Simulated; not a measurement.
Records of electronic-structure calculations.

```xyz
6
Lattice="5.288 0.000 0.000 0.000 5.288 0.000 0.000 0.000 5.288" Properties=species:S:1:pos:R:3 pbc="T T T" subject="SiGe2 (model cell, started as cuprite): from the cell to its phonons" method="DFT r2SCAN, scalar-relativistic, plane waves, PAW" program="unnamed code" settings_of_one_run="cutoff 500 eV, 8×8×8 k-mesh, 2×2×2 q-mesh, Methfessel-Paxton occupations, smearing width 0.2 eV" cost="5 runs, 28 min in all on 8 threads of Arm Neoverse N1, shared host (the runs of this entry)" notes="The structure was built from a prototype and need not be the compound’s stable phase. The program’s warnings: eigensolver not converged, phonon interpolation lacks quadrupole term and vibrations at or below zero. With no gap, or one that is small against the smearing, the frequencies hang on the k mesh and the smearing, most of all near Kohn anomalies. A phonon run warned that its eigensolver left some bands unconverged in a pass. The starting cell was built on a prototype and not taken from a measurement, so the phase need not exist. These are harmonic frequencies at zero temperature: anharmonic shifts, linewidths and thermal expansion are left out." space_group_after_relaxation_within_0p01_a="Pn-3m" volume_per_atom="24.6 Å³" electronic_character="no gap on this mesh" highest_optical_mode_at_the_zone_centre_no_lo_to_term="437 cm⁻¹" lowest_optical_zone_centre_mode="-152 cm⁻¹" lowest_mode_on_the_q_mesh_acoustic_modes_at_gamma_apart="-180 cm⁻¹" highest_frequency_on_the_path_or_at_a_solved_wavevector="440 cm⁻¹" imaginary_modes_on_the_2x2x2_q_mesh="yes"
Si    0.000    0.000    0.000
Si    2.644    2.644    2.644
Ge    1.322    1.322    1.322
Ge    3.966    3.966    1.322
Ge    3.966    1.322    3.966
Ge    1.322    3.966    3.966
```

[Logs are printed without paths, hosts, clocks, repeated set-up lines and the standing remarks that a program may print on its own settings, such as how far it seeks lower states.]

[Hosts, paths, dates, database ids (printed as entryN), source tags and the programs' standing remarks are cut or masked in the printed files.]
